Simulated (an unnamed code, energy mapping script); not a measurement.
# MnSb in the zinc-blende structure: exchange couplings from total energies, part 2 of 3

How strongly do the moments of MnSb in the zinc-blende structure couple under LDA+U (2.8 eV)? The plan is to run several orders and fit a Heisenberg model.

LDA with U = 2.8 eV on Mn d, ortho-atomic projectors; plane waves, U on orthogonalised atomic orbitals unless named otherwise, collinear spin, no spin–orbit coupling.

So far. Step 4 (Parallel start in cell A (4 atoms)): The run ends ferromagnetic.

### 5. Compensated +− start in cell A (4 atoms)

This order reverses 6 of the 12 neighbours at 4.54 Å and 6 of the 6 neighbours at 6.42 Å, counted for an average magnetic atom.

File input.yaml:

```yaml
crystal:
  lattice:
    - [0.0, -3.212663102, -3.212663102]
    - [-3.212663102, 0.0, -3.212663102]
    - [3.212663102, 3.212663102, -6.425326204]
  atoms:
    - { symbol: Mn, position: [0.5, 0.5, 0.5], spin: 3.5 }
    - { symbol: Mn, position: [0.0, 0.0, 0.0], spin: -3.5 }
    - { symbol: Sb, position: [0.125, 0.125, 0.625] }
    - { symbol: Sb, position: [0.625, 0.625, 0.125] }
magnetization:
  spin_polarized: true
kpoints:
  mp_grid: { grid: [10, 10, 10] }
hamiltonian:
  xc: lda
  hubbard:
    sites:
      - { species: Mn, l: d, u_eff: 2.8 }
      - { site: 0, l: d, u_eff: 2.8, starting_ns: [{ spin: up, occupation_matrix: mn1_major }, { spin: down, occupation_matrix: mn1_minor }] }
      - { site: 1, l: d, u_eff: 2.8, starting_ns: [{ spin: up, occupation_matrix: mn1_minor }, { spin: down, occupation_matrix: mn1_major }] }
    projectors: ortho-atomic
    occupation_matrices:
      mn1_major:
        matrix:
          - [0.993, 0.0, 0.0, 0.0, 0.0]
          - [0.0, 0.977, 0.0, 0.0, 0.0]
          - [0.0, 0.0, 0.977, 0.0, 0.0]
          - [0.0, 0.0, 0.0, 0.993, 0.0]
          - [0.0, 0.0, 0.0, 0.0, 0.977]
      mn1_minor:
        matrix:
          - [0.036, 0.0, 0.0, 0.0, 0.0]
          - [0.0, 0.125, 0.0, 0.0, 0.0]
          - [0.0, 0.0, 0.125, 0.0, 0.0]
          - [0.0, 0.0, 0.0, 0.036, 0.0]
          - [0.0, 0.0, 0.0, 0.0, 0.125]
scf:
  occupations: { method: fermi_dirac, width: 0.08 }
output:
  eigenvalues: true
  write_density: true
  write_potential: true
  elf: true
  volumetric_format: npy
```

Launch:

```bash
> dft run input.yaml --threads 4 --pin off --max-ram 8192MiB --backend cpu --events-out ev --progress --plain --runs-dir out
```

Numbers of over 12 decimals in the logs are rounded to 6 here.

What it wrote:

```text
[...]
Crystal: 4 atoms, lattice volume = 132.634 Å³
Basis set: ecut = 420 eV, 2599 PW (Γ)
Bands: 41, of which v1, the nominal top of the filled ones, is band 30 counted from 1 (29 counted from 0)
Symmetry: 6 space group operations
[...]
k-points: 116 of 1000 (time reversal used)
[...]
Starting moments: Σ|m| = 7 μB on 2 of 4 sites
Starting magnetic order: antiferromagnet; a translation exchanges its spin sublattices: spin-degenerate at every k-point
[...]
SCF iter  15: F=-20348.338573 eV  HF=-20348.338573 eV  |F-HF|=2.15e-10  |Δ(HF+E_count)|=   1.68e-9  Δρ=5.92e-7 (↑5.92e-7 ↓5.92e-7)  dr2=1.86e-9  dr2_m=2.46e-11  M=0.000 μB ∫|m|=9.721 μB  ethr=1.05e-10  ⟨swp⟩=1.0  Hψ=13142  notcnv=0
SCF 1 converged in 15 iterations: F = -20348.338573 eV  dr2 = 1.86e-9
[...]
SCF converged after 15 iterations
[...]
Magnetization: 0.0000 μB (30.0000 up, 30.0000 down)
Absolute magnetization: 9.7277 μB (∫|ρ↑−ρ↓|, with the PAW one-centre terms)
[...]
Per-site moments (μB) at R_I (Å): [(4.296778, 1.147677), (-4.296778, 1.147677), (-0.164645, 1.147677), (0.164645, 1.147677)]
Free energy (F): -20348.338573 eV
[...]
Internal energy: -20348.257818 eV  (E = F + TS)
E sigma→0 (E₀):  -20348.298196 eV
Entropy (-TS):   -0.080755 eV (-20.189 meV/atom)
Fermi energy:    5.616481 eV
[...]
--- Specified on-site occupations, and those of the state reported ---
  electrons in the specified blocks: 10.7280 specified, 10.6884 found
[...]
--- Band table (eV; the first three rows and the last of 232) ---
  k-point 0 ↑: bands = [... 26 lower, 5.1869, 5.1869, 5.9689, 6.7457, 6.7457, 7.8558, 7.8558, 8.3769, ... 7 higher]
  k-point 1 ↑: bands = [... 26 lower, 5.1853, 5.1853, 5.8793, 6.7493, 6.7493, 7.8586, 7.8586, 8.2848, ... 7 higher]
  k-point 2 ↑: bands = [... 26 lower, 5.1811, 5.1811, 5.6309, 6.7586, 6.7586, 7.8660, 7.8660, 8.1509, ... 7 higher]
  k-point 115 ↓: bands = [... 26 lower, 3.0356, 4.0544, 4.3639, 5.1998, 5.3032, 7.2381, 7.5487, 7.7964, ... 7 higher]
Occupation matrices written to <dir>
```

The job ended after 34 s (4 threads of Arm Neoverse V1, shared host; peak memory 1.1 GiB; 2.2 min of CPU time).

Spin moment in the sphere by atom:

```
atom  spin moment in the sphere (μB)
 Mn1                            4.30
 Mn2                           -4.30
 Sb3                           -0.16
 Sb4                            0.16
```

The run ends antiferromagnetic, 159.42 meV a magnetic atom above the parallel order of its cell (energies taken at zero occupation width, not the printed F).

Spin density in the ac plane at fractional y = 0.000, with atoms of Mn within 0.2 Å of it.

Values in e/Å³, 24 rows by 14 columns, each cell a mean:
```
-5.4 -3.2 -0.8 -0.2  0.0  0.0  0.0  0.0  0.0  0.0  0.0 -0.2 -0.8 -2.9
-1.6 -1.2 -0.5 -0.1  0.0  0.0  0.0  0.0  0.0  0.0  0.0 -0.1 -0.3 -0.8
-0.3 -0.3 -0.2 -0.1  0.0  0.0  0.0  0.0  0.0  0.0  0.0  0.0 -0.1 -0.2
 0.0  0.0  0.0  0.0  0.0  0.0  0.0  0.0  0.0  0.0  0.0  0.0  0.0  0.0
 0.0  0.0  0.0  0.0  0.0  0.0  0.0  0.0  0.0  0.0  0.0  0.0  0.0  0.0
 0.0  0.0  0.0  0.0  0.0  0.0  0.0  0.0  0.0  0.0  0.0  0.0  0.0  0.0
 0.0  0.0  0.0  0.0  0.0  0.0  0.0  0.0  0.0  0.0  0.0  0.0  0.0  0.0
 0.0  0.0  0.0  0.0  0.0  0.0  0.0  0.0  0.0  0.0  0.0  0.0  0.0  0.0
 0.0  0.0  0.0  0.0  0.0  0.0  0.0  0.0  0.0  0.0  0.0  0.0  0.0  0.0
 0.0  0.0  0.0  0.0  0.0  0.0  0.0  0.0  0.0  0.0  0.0  0.0  0.0  0.0
 0.0  0.0  0.0  0.0  0.0  0.0  0.0  0.0  0.0  0.0  0.0  0.0  0.0  0.0
 0.0  0.0  0.0  0.0  0.0  0.0  0.0  0.0  0.0  0.0  0.0  0.0  0.0  0.0
 0.0  0.0  0.0  0.0  0.0  0.0  0.0  0.0  0.0  0.0  0.0  0.0  0.0  0.0
 0.0  0.0  0.0  0.0  0.0  0.0  0.0  0.0  0.0  0.0  0.0  0.0  0.0  0.0
 0.0  0.0  0.0  0.0  0.0  0.0  0.0  0.0  0.0  0.0  0.0  0.0  0.0  0.0
 0.0  0.0  0.0  0.0  0.0  0.0  0.0  0.0  0.0  0.0  0.0  0.0  0.0  0.0
 0.0  0.0  0.0  0.0  0.0  0.0  0.0  0.0  0.0  0.0  0.0  0.0  0.0  0.0
 0.0  0.0  0.0  0.0  0.0  0.0  0.0  0.0  0.0  0.0  0.0  0.0  0.0  0.0
 0.0  0.0  0.0  0.0  0.0  0.0  0.0  0.0  0.0  0.0  0.0  0.0  0.0  0.0
 0.0  0.0  0.0  0.0  0.0  0.0  0.0  0.0  0.0  0.0  0.0  0.0 -0.1 -0.1
-0.1 -0.1  0.0  0.0  0.0  0.0  0.0  0.0  0.0  0.0  0.0 -0.1 -0.1 -0.2
-0.7 -0.3 -0.1  0.0  0.0  0.0  0.0  0.0  0.0  0.0 -0.1 -0.2 -0.5 -0.8
-3.2 -1.3 -0.3 -0.1  0.0  0.0  0.0  0.0  0.0  0.0 -0.1 -0.3 -1.3 -3.1
-7.3 -3.3 -0.6 -0.1  0.0  0.0  0.0  0.0  0.0  0.0 -0.1 -0.3 -1.6 -5.4
```
Columns run along a (4.5 Å), rows up along c (7.9 Å). Atoms in or near the plane, at fractional coordinates: Mn at (0.00, 0.00).

ELF in the ac plane at fractional y = 0.000, with atoms of Mn within 0.2 Å of it. It is the smooth field of the valence electrons, not physical close to the nuclei.

Ten even steps from '0' (0.03) to '9' (0.88), each cell a mean:
```
98412344432147
65311223222124
22111111111111
33333200001233
66665310000246
55556531001356
43334552001355
32113454101355
32002455211355
43112455311256
54333455311145
66545565310124
45666654210012
23444432100000
01122211000000
00000000000000
00000000000000
00011111000000
11123333211111
11234444332111
11245555542111
42135666642135
85224666642258
98413556542269
```
Columns run along a (4.5 Å), rows up along c (7.9 Å). Atoms in or near the plane, at fractional coordinates: Mn at (0.00, 0.00).

### 6. Parallel start in cell B (4 atoms)

The parallel order again, as the reference for this cell.

This run holds the same structure in another cell (c 7.869 → 6.425 Å, α 73.2 → 90.0°, β 73.2 → 90.0°, γ 60.0 → 90.0°).

File input.yaml:

```yaml
crystal:
  lattice:
    - [0.0, -3.212663102, -3.212663102]
    - [0.0, 3.212663102, -3.212663102]
    - [6.425326204, 0.0, 0.0]
  atoms:
    - { symbol: Mn, position: [0.5, 0.5, 0.5], spin: 3.5 }
    - { symbol: Mn, position: [0.0, 0.0, 0.0], spin: 3.5 }
    - { symbol: Sb, position: [0.0, 0.5, 0.75] }
    - { symbol: Sb, position: [0.5, 0.0, 0.25] }
magnetization:
  spin_polarized: true
kpoints:
  mp_grid: { grid: [9, 9, 6] }
hamiltonian:
  xc: lda
  hubbard:
    sites:
      - { species: Mn, l: d, u_eff: 2.8 }
      - { site: 0, l: d, u_eff: 2.8, starting_ns: [{ spin: up, occupation_matrix: mn1_major }, { spin: down, occupation_matrix: mn1_minor }] }
      - { site: 1, l: d, u_eff: 2.8, starting_ns: [{ spin: up, occupation_matrix: mn1_major }, { spin: down, occupation_matrix: mn1_minor }] }
    projectors: ortho-atomic
    occupation_matrices:
      mn1_major:
        matrix:
          - [0.993, 0.0, 0.0, 0.0, 0.0]
          - [0.0, 0.977, 0.0, 0.0, 0.0]
          - [0.0, 0.0, 0.977, 0.0, 0.0]
          - [0.0, 0.0, 0.0, 0.993, 0.0]
          - [0.0, 0.0, 0.0, 0.0, 0.977]
      mn1_minor:
        matrix:
          - [0.036, 0.0, 0.0, 0.0, 0.0]
          - [0.0, 0.125, 0.0, 0.0, 0.0]
          - [0.0, 0.0, 0.125, 0.0, 0.0]
          - [0.0, 0.0, 0.0, 0.036, 0.0]
          - [0.0, 0.0, 0.0, 0.0, 0.125]
scf:
  occupations: { method: fermi_dirac, width: 0.08 }
output:
  eigenvalues: true
```

What it wrote:

```text
[...]
Crystal: 4 atoms, lattice volume = 132.634 Å³
Basis set: ecut = 420 eV, 2589 PW (Γ)
Bands: 41, of which v1, the nominal top of the filled ones, is band 30 counted from 1 (29 counted from 0)
Symmetry: 16 space group operations
[...]
k-points: 60 of 486 (time reversal used)
[...]
Starting moments: Σ|m| = 7 μB on 2 of 4 sites
[...]
k-point 0 ↑: bands = [... 26 lower, 1.4354, 1.4356, 1.4935, 1.8053, 2.8320, 5.0585, 5.0585, 7.6037, ... 7 higher]
  k-point 1 ↑: bands = [... 26 lower, 1.4279, 1.4392, 1.4896, 1.6543, 3.1932, 5.1829, 5.1829, 6.8015, ... 7 higher]
  k-point 2 ↑: bands = [... 26 lower, 1.4119, 1.4498, 1.4789, 1.4806, 3.9470, 5.5362, 5.5362, 5.8045, ... 7 higher]
  k-point 59 ↓: bands = [... 26 lower, 7.0161, 7.0161, 7.4551, 7.4551, 7.7727, 7.7727, 7.8753, 7.8753, ... 7 higher]
Occupation matrices written to <dir>
[key lines of the parts left out:]
SCF converged after 14 iterations
Magnetization: 8.0022 μB (34.0011 up, 25.9989 down)
Free energy (F): -20348.637199 eV
Fermi energy:    5.653505 eV
```

Wall time 28 s (4 threads); peak memory 0.79 GiB; 1.7 min of CPU time.

The run ends ferromagnetic. For each magnetic atom its energy differs from the parallel run of the first cell by -1.45 meV, an error that one common reference would have brought in.

### 7. Compensated +− start in cell B (4 atoms)

This order reverses 8 of the 12 neighbours at 4.54 Å and 0 of the 6 neighbours at 6.42 Å, counted for an average magnetic atom.

Edit input.yaml of step 6 so:

```diff
@@ -7,3 +7,3 @@
     - { symbol: Mn, position: [0.5, 0.5, 0.5], spin: 3.5 }
-    - { symbol: Mn, position: [0.0, 0.0, 0.0], spin: 3.5 }
+    - { symbol: Mn, position: [0.0, 0.0, 0.0], spin: -3.5 }
     - { symbol: Sb, position: [0.0, 0.5, 0.75] }
@@ -20,3 +20,3 @@
       - { site: 0, l: d, u_eff: 2.8, starting_ns: [{ spin: up, occupation_matrix: mn1_major }, { spin: down, occupation_matrix: mn1_minor }] }
-      - { site: 1, l: d, u_eff: 2.8, starting_ns: [{ spin: up, occupation_matrix: mn1_major }, { spin: down, occupation_matrix: mn1_minor }] }
+      - { site: 1, l: d, u_eff: 2.8, starting_ns: [{ spin: up, occupation_matrix: mn1_minor }, { spin: down, occupation_matrix: mn1_major }] }
     projectors: ortho-atomic
```

What it wrote:

```text
[...]
Crystal: 4 atoms, lattice volume = 132.634 Å³
Basis set: ecut = 420 eV, 2589 PW (Γ)
Bands: 41, of which v1, the nominal top of the filled ones, is band 30 counted from 1 (29 counted from 0)
Symmetry: 8 space group operations
[...]
k-points: 60 of 486 (time reversal used)
[...]
Starting moments: Σ|m| = 7 μB on 2 of 4 sites
[...]
k-point 0 ↑: bands = [... 26 lower, 4.7888, 4.7888, 5.8387, 6.1040, 6.1040, 7.4390, 7.8355, 8.3973, ... 7 higher]
  k-point 1 ↑: bands = [... 26 lower, 4.8220, 4.8220, 5.6307, 6.1012, 6.1012, 7.4860, 7.8354, 8.0133, ... 7 higher]
  k-point 2 ↑: bands = [... 26 lower, 4.8921, 4.8921, 5.1524, 6.0948, 6.0948, 7.5991, 7.8352, 7.9229, ... 7 higher]
  k-point 59 ↓: bands = [... 26 lower, 3.1751, 3.9162, 4.2242, 4.6543, 4.7219, 7.4201, 7.4328, 7.6919, ... 7 higher]
Occupation matrices written to <dir>
[key lines of the parts left out:]
SCF converged after 17 iterations
Magnetization: -0.0000 μB (30.0000 up, 30.0000 down)
Free energy (F): -20348.247474 eV
Fermi energy:    5.606311 eV
```

Wall time 38 s (4 threads); peak memory 0.82 GiB.

The run ends antiferromagnetic, 206.63 meV a magnetic atom above the parallel order of its cell (energies taken at zero occupation width, not the printed F).

### 8. Run 5 (parallel; cell C, 6 atoms)

A new cell needs its own zero of energy.

File input.yaml:

```yaml
crystal:
  lattice:
    - [0.0, -3.212663102, -3.212663102]
    - [-6.425326204, 0.0, 0.0]
    - [3.212663102, 6.425326204, -3.212663102]
  atoms:
    - { symbol: Mn, position: [0.666666667, 0.666666667, 0.333333333], spin: 3.5 }
    - { symbol: Mn, position: [0.333333333, 0.333333333, 0.666666667], spin: 3.5 }
    - { symbol: Mn, position: [0.0, 0.0, 0.0], spin: 3.5 }
    - { symbol: Sb, position: [0.166666667, 0.416666667, 0.333333333] }
    - { symbol: Sb, position: [0.833333333, 0.083333333, 0.666666667] }
    - { symbol: Sb, position: [0.5, 0.75, 0.0] }
magnetization:
  spin_polarized: true
kpoints:
  mp_grid: { grid: [9, 9, 9] }
hamiltonian:
  xc: lda
  hubbard:
    sites:
      - { species: Mn, l: d, u_eff: 2.8 }
      - { site: 0, l: d, u_eff: 2.8, starting_ns: [{ spin: up, occupation_matrix: mn1_major }, { spin: down, occupation_matrix: mn1_minor }] }
      - { site: 1, l: d, u_eff: 2.8, starting_ns: [{ spin: up, occupation_matrix: mn1_major }, { spin: down, occupation_matrix: mn1_minor }] }
      - { site: 2, l: d, u_eff: 2.8, starting_ns: [{ spin: up, occupation_matrix: mn1_major }, { spin: down, occupation_matrix: mn1_minor }] }
    projectors: ortho-atomic
    occupation_matrices:
      mn1_major:
        matrix:
          - [0.993, 0.0, 0.0, 0.0, 0.0]
          - [0.0, 0.977, 0.0, 0.0, 0.0]
          - [0.0, 0.0, 0.977, 0.0, 0.0]
          - [0.0, 0.0, 0.0, 0.993, 0.0]
          - [0.0, 0.0, 0.0, 0.0, 0.977]
      mn1_minor:
        matrix:
          - [0.036, 0.0, 0.0, 0.0, 0.0]
          - [0.0, 0.125, 0.0, 0.0, 0.0]
          - [0.0, 0.0, 0.125, 0.0, 0.0]
          - [0.0, 0.0, 0.0, 0.036, 0.0]
          - [0.0, 0.0, 0.0, 0.0, 0.125]
scf:
  occupations: { method: fermi_dirac, width: 0.08 }
output:
  eigenvalues: true
```

What it wrote:

```text
[...]
Crystal: 6 atoms, lattice volume = 198.951 Å³
Basis set: ecut = 420 eV, 3875 PW (Γ)
Bands: 61, of which v1, the nominal top of the filled ones, is band 45 counted from 1 (44 counted from 0)
Symmetry: 12 space group operations
[...]
k-points: 125 of 729 (time reversal used)
[...]
Starting moments: Σ|m| = 10.5 μB on 3 of 6 sites
[...]
k-point 0 ↑: bands = [... 41 lower, 1.4606, 1.4606, 1.9153, 1.9153, 2.8689, 2.8689, 4.1262, 4.1262, ... 12 higher]
  k-point 1 ↑: bands = [... 41 lower, 1.4454, 1.4744, 1.7562, 1.9819, 2.8024, 3.0776, 4.1470, 4.2997, ... 12 higher]
  k-point 2 ↑: bands = [... 41 lower, 1.4379, 1.4849, 1.6119, 1.9403, 2.8147, 3.4101, 4.3800, 4.6179, ... 12 higher]
  k-point 124 ↓: bands = [... 41 lower, 7.4060, 7.5176, 7.5176, 7.7212, 7.7212, 7.7231, 7.7233, 7.9694, ... 12 higher]
Occupation matrices written to <dir>
[key lines of the parts left out:]
SCF converged after 14 iterations
Magnetization: 12.0031 μB (51.0015 up, 38.9985 down)
Free energy (F): -30522.953761 eV
Fermi energy:    5.660303 eV
```

Run time: 2.1 min. Hardware: 4 threads; peak memory 2.4 GiB; 7.7 min of CPU time.

The run ends ferromagnetic. For each magnetic atom its energy differs from the parallel run of the first cell by -0.47 meV, an error that one common reference would have brought in.

### 9. Order 6: uncompensated ++−, cell C of 6 atoms

This order reverses 6.67 of the 12 neighbours at 4.54 Å and 2.67 of the 6 neighbours at 6.42 Å, counted for an average magnetic atom.

Edit input.yaml of step 8 so:

```diff
@@ -8,3 +8,3 @@
     - { symbol: Mn, position: [0.333333333, 0.333333333, 0.666666667], spin: 3.5 }
-    - { symbol: Mn, position: [0.0, 0.0, 0.0], spin: 3.5 }
+    - { symbol: Mn, position: [0.0, 0.0, 0.0], spin: -3.5 }
     - { symbol: Sb, position: [0.166666667, 0.416666667, 0.333333333] }
@@ -23,3 +23,3 @@
       - { site: 1, l: d, u_eff: 2.8, starting_ns: [{ spin: up, occupation_matrix: mn1_major }, { spin: down, occupation_matrix: mn1_minor }] }
-      - { site: 2, l: d, u_eff: 2.8, starting_ns: [{ spin: up, occupation_matrix: mn1_major }, { spin: down, occupation_matrix: mn1_minor }] }
+      - { site: 2, l: d, u_eff: 2.8, starting_ns: [{ spin: up, occupation_matrix: mn1_minor }, { spin: down, occupation_matrix: mn1_major }] }
     projectors: ortho-atomic
```

What it wrote:

```text
[...]
Crystal: 6 atoms, lattice volume = 198.951 Å³
Basis set: ecut = 420 eV, 3875 PW (Γ)
Bands: 61, of which v1, the nominal top of the filled ones, is band 45 counted from 1 (44 counted from 0)
Symmetry: 4 space group operations
[...]
k-points: 125 of 729 (time reversal used)
[...]
Starting moments: Σ|m| = 10.5 μB on 3 of 6 sites
[...]
k-point 0 ↑: bands = [... 41 lower, 3.1392, 3.8506, 4.1925, 5.2090, 5.5983, 6.3042, 6.3754, 6.6665, ... 12 higher]
  k-point 1 ↑: bands = [... 41 lower, 3.1845, 3.9566, 4.2805, 5.1485, 5.6575, 6.2241, 6.2825, 6.6756, ... 12 higher]
  k-point 2 ↑: bands = [... 41 lower, 3.3454, 4.2543, 4.5039, 5.0385, 5.7630, 5.8423, 6.2123, 6.6994, ... 12 higher]
  k-point 124 ↓: bands = [... 41 lower, 5.0378, 5.4843, 5.5138, 7.2750, 7.3838, 7.5983, 7.6037, 7.7213, ... 12 higher]
Occupation matrices written to <dir>
[key lines of the parts left out:]
SCF converged after 17 iterations
Magnetization: 3.3077 μB (46.6539 up, 43.3461 down)
Free energy (F): -30522.439476 eV
Fermi energy:    5.602235 eV
```

Wall time 2.5 min (4 threads); peak memory 2.5 GiB; 9.7 min of CPU time.

The run ends ferrimagnetic, 183.69 meV a magnetic atom above the parallel order of its cell (energies taken at zero occupation width, not the printed F).

### 10. Run 7 (parallel; cell D, 6 atoms)

The parallel order again, as the reference for this cell.

This run holds the same structure in another cell (b 6.425 → 4.543 Å, c 7.869 → 10.159 Å, α 114.1 → 102.9°, β 106.8 → 102.9°).

File input.yaml:

```yaml
crystal:
  lattice:
    - [0.0, 3.212663102, 3.212663102]
    - [0.0, 3.212663102, -3.212663102]
    - [-9.637989306, -3.212663102, 0.0]
  atoms:
    - { symbol: Mn, position: [0.0, 0.0, 0.0], spin: 3.5 }
    - { symbol: Mn, position: [0.333333333, 0.333333333, 0.666666667], spin: 3.5 }
    - { symbol: Mn, position: [0.666666667, 0.666666667, 0.333333333], spin: 3.5 }
    - { symbol: Sb, position: [0.416666667, 0.916666667, 0.833333333] }
    - { symbol: Sb, position: [0.75, 0.25, 0.5] }
    - { symbol: Sb, position: [0.083333333, 0.583333333, 0.166666667] }
magnetization:
  spin_polarized: true
kpoints:
  mp_grid: { grid: [9, 9, 9] }
hamiltonian:
  xc: lda
  hubbard:
    sites:
      - { species: Mn, l: d, u_eff: 2.8 }
      - { site: 0, l: d, u_eff: 2.8, starting_ns: [{ spin: up, occupation_matrix: mn1_major }, { spin: down, occupation_matrix: mn1_minor }] }
      - { site: 1, l: d, u_eff: 2.8, starting_ns: [{ spin: up, occupation_matrix: mn1_major }, { spin: down, occupation_matrix: mn1_minor }] }
      - { site: 2, l: d, u_eff: 2.8, starting_ns: [{ spin: up, occupation_matrix: mn1_major }, { spin: down, occupation_matrix: mn1_minor }] }
    projectors: ortho-atomic
    occupation_matrices:
      mn1_major:
        matrix:
          - [0.993, 0.0, 0.0, 0.0, 0.0]
          - [0.0, 0.977, 0.0, 0.0, 0.0]
          - [0.0, 0.0, 0.977, 0.0, 0.0]
          - [0.0, 0.0, 0.0, 0.993, 0.0]
          - [0.0, 0.0, 0.0, 0.0, 0.977]
      mn1_minor:
        matrix:
          - [0.036, 0.0, 0.0, 0.0, 0.0]
          - [0.0, 0.125, 0.0, 0.0, 0.0]
          - [0.0, 0.0, 0.125, 0.0, 0.0]
          - [0.0, 0.0, 0.0, 0.036, 0.0]
          - [0.0, 0.0, 0.0, 0.0, 0.125]
scf:
  occupations: { method: fermi_dirac, width: 0.08 }
output:
  eigenvalues: true
```

What it wrote:

```text
[...]
Crystal: 6 atoms, lattice volume = 198.951 Å³
Basis set: ecut = 420 eV, 3889 PW (Γ)
Bands: 61, of which v1, the nominal top of the filled ones, is band 45 counted from 1 (44 counted from 0)
Symmetry: 24 space group operations
[...]
k-points: 75 of 729 (time reversal used)
[...]
Starting moments: Σ|m| = 10.5 μB on 3 of 6 sites
[...]
k-point 0 ↑: bands = [... 41 lower, 1.4790, 1.4790, 1.4808, 1.4808, 3.9471, 3.9471, 5.5364, 5.5364, ... 12 higher]
  k-point 1 ↑: bands = [... 41 lower, 1.4389, 1.4728, 1.4845, 1.5454, 3.5860, 4.3350, 5.3538, 5.3538, ... 12 higher]
  k-point 2 ↑: bands = [... 41 lower, 1.4386, 1.4662, 1.4888, 1.6310, 3.2650, 4.7410, 5.2118, 5.2118, ... 12 higher]
  k-point 74 ↓: bands = [... 41 lower, 6.9848, 7.4619, 7.4648, 7.4648, 7.7325, 7.7325, 7.7839, 7.7844, ... 12 higher]
Occupation matrices written to <dir>
[key lines of the parts left out:]
SCF converged after 14 iterations
Magnetization: 12.0032 μB (51.0016 up, 38.9984 down)
Free energy (F): -30522.954348 eV
Fermi energy:    5.656642 eV
```

It took 68 s on 4 threads; peak memory 1.6 GiB.

The run ends ferromagnetic. For each magnetic atom its energy differs from the parallel run of the first cell by -0.79 meV, an error that one common reference would have brought in.

(Part 2 of 3 ends here.)

[Logs and program files are shortened in this print: banners, set-up blocks, solver, clock and traceback lines can be left out without a mark of their own.]

[Logs are printed without paths, hosts, clocks, repeated set-up lines and the standing remarks that a program may print on its own settings, such as how far it seeks lower states.]

[Hosts, paths, dates, database ids (printed as entryN), source tags and the programs' standing remarks are cut or masked in the printed files.]

[Where a cell is said to come from a database of computed structures, the database is the Materials Project.]
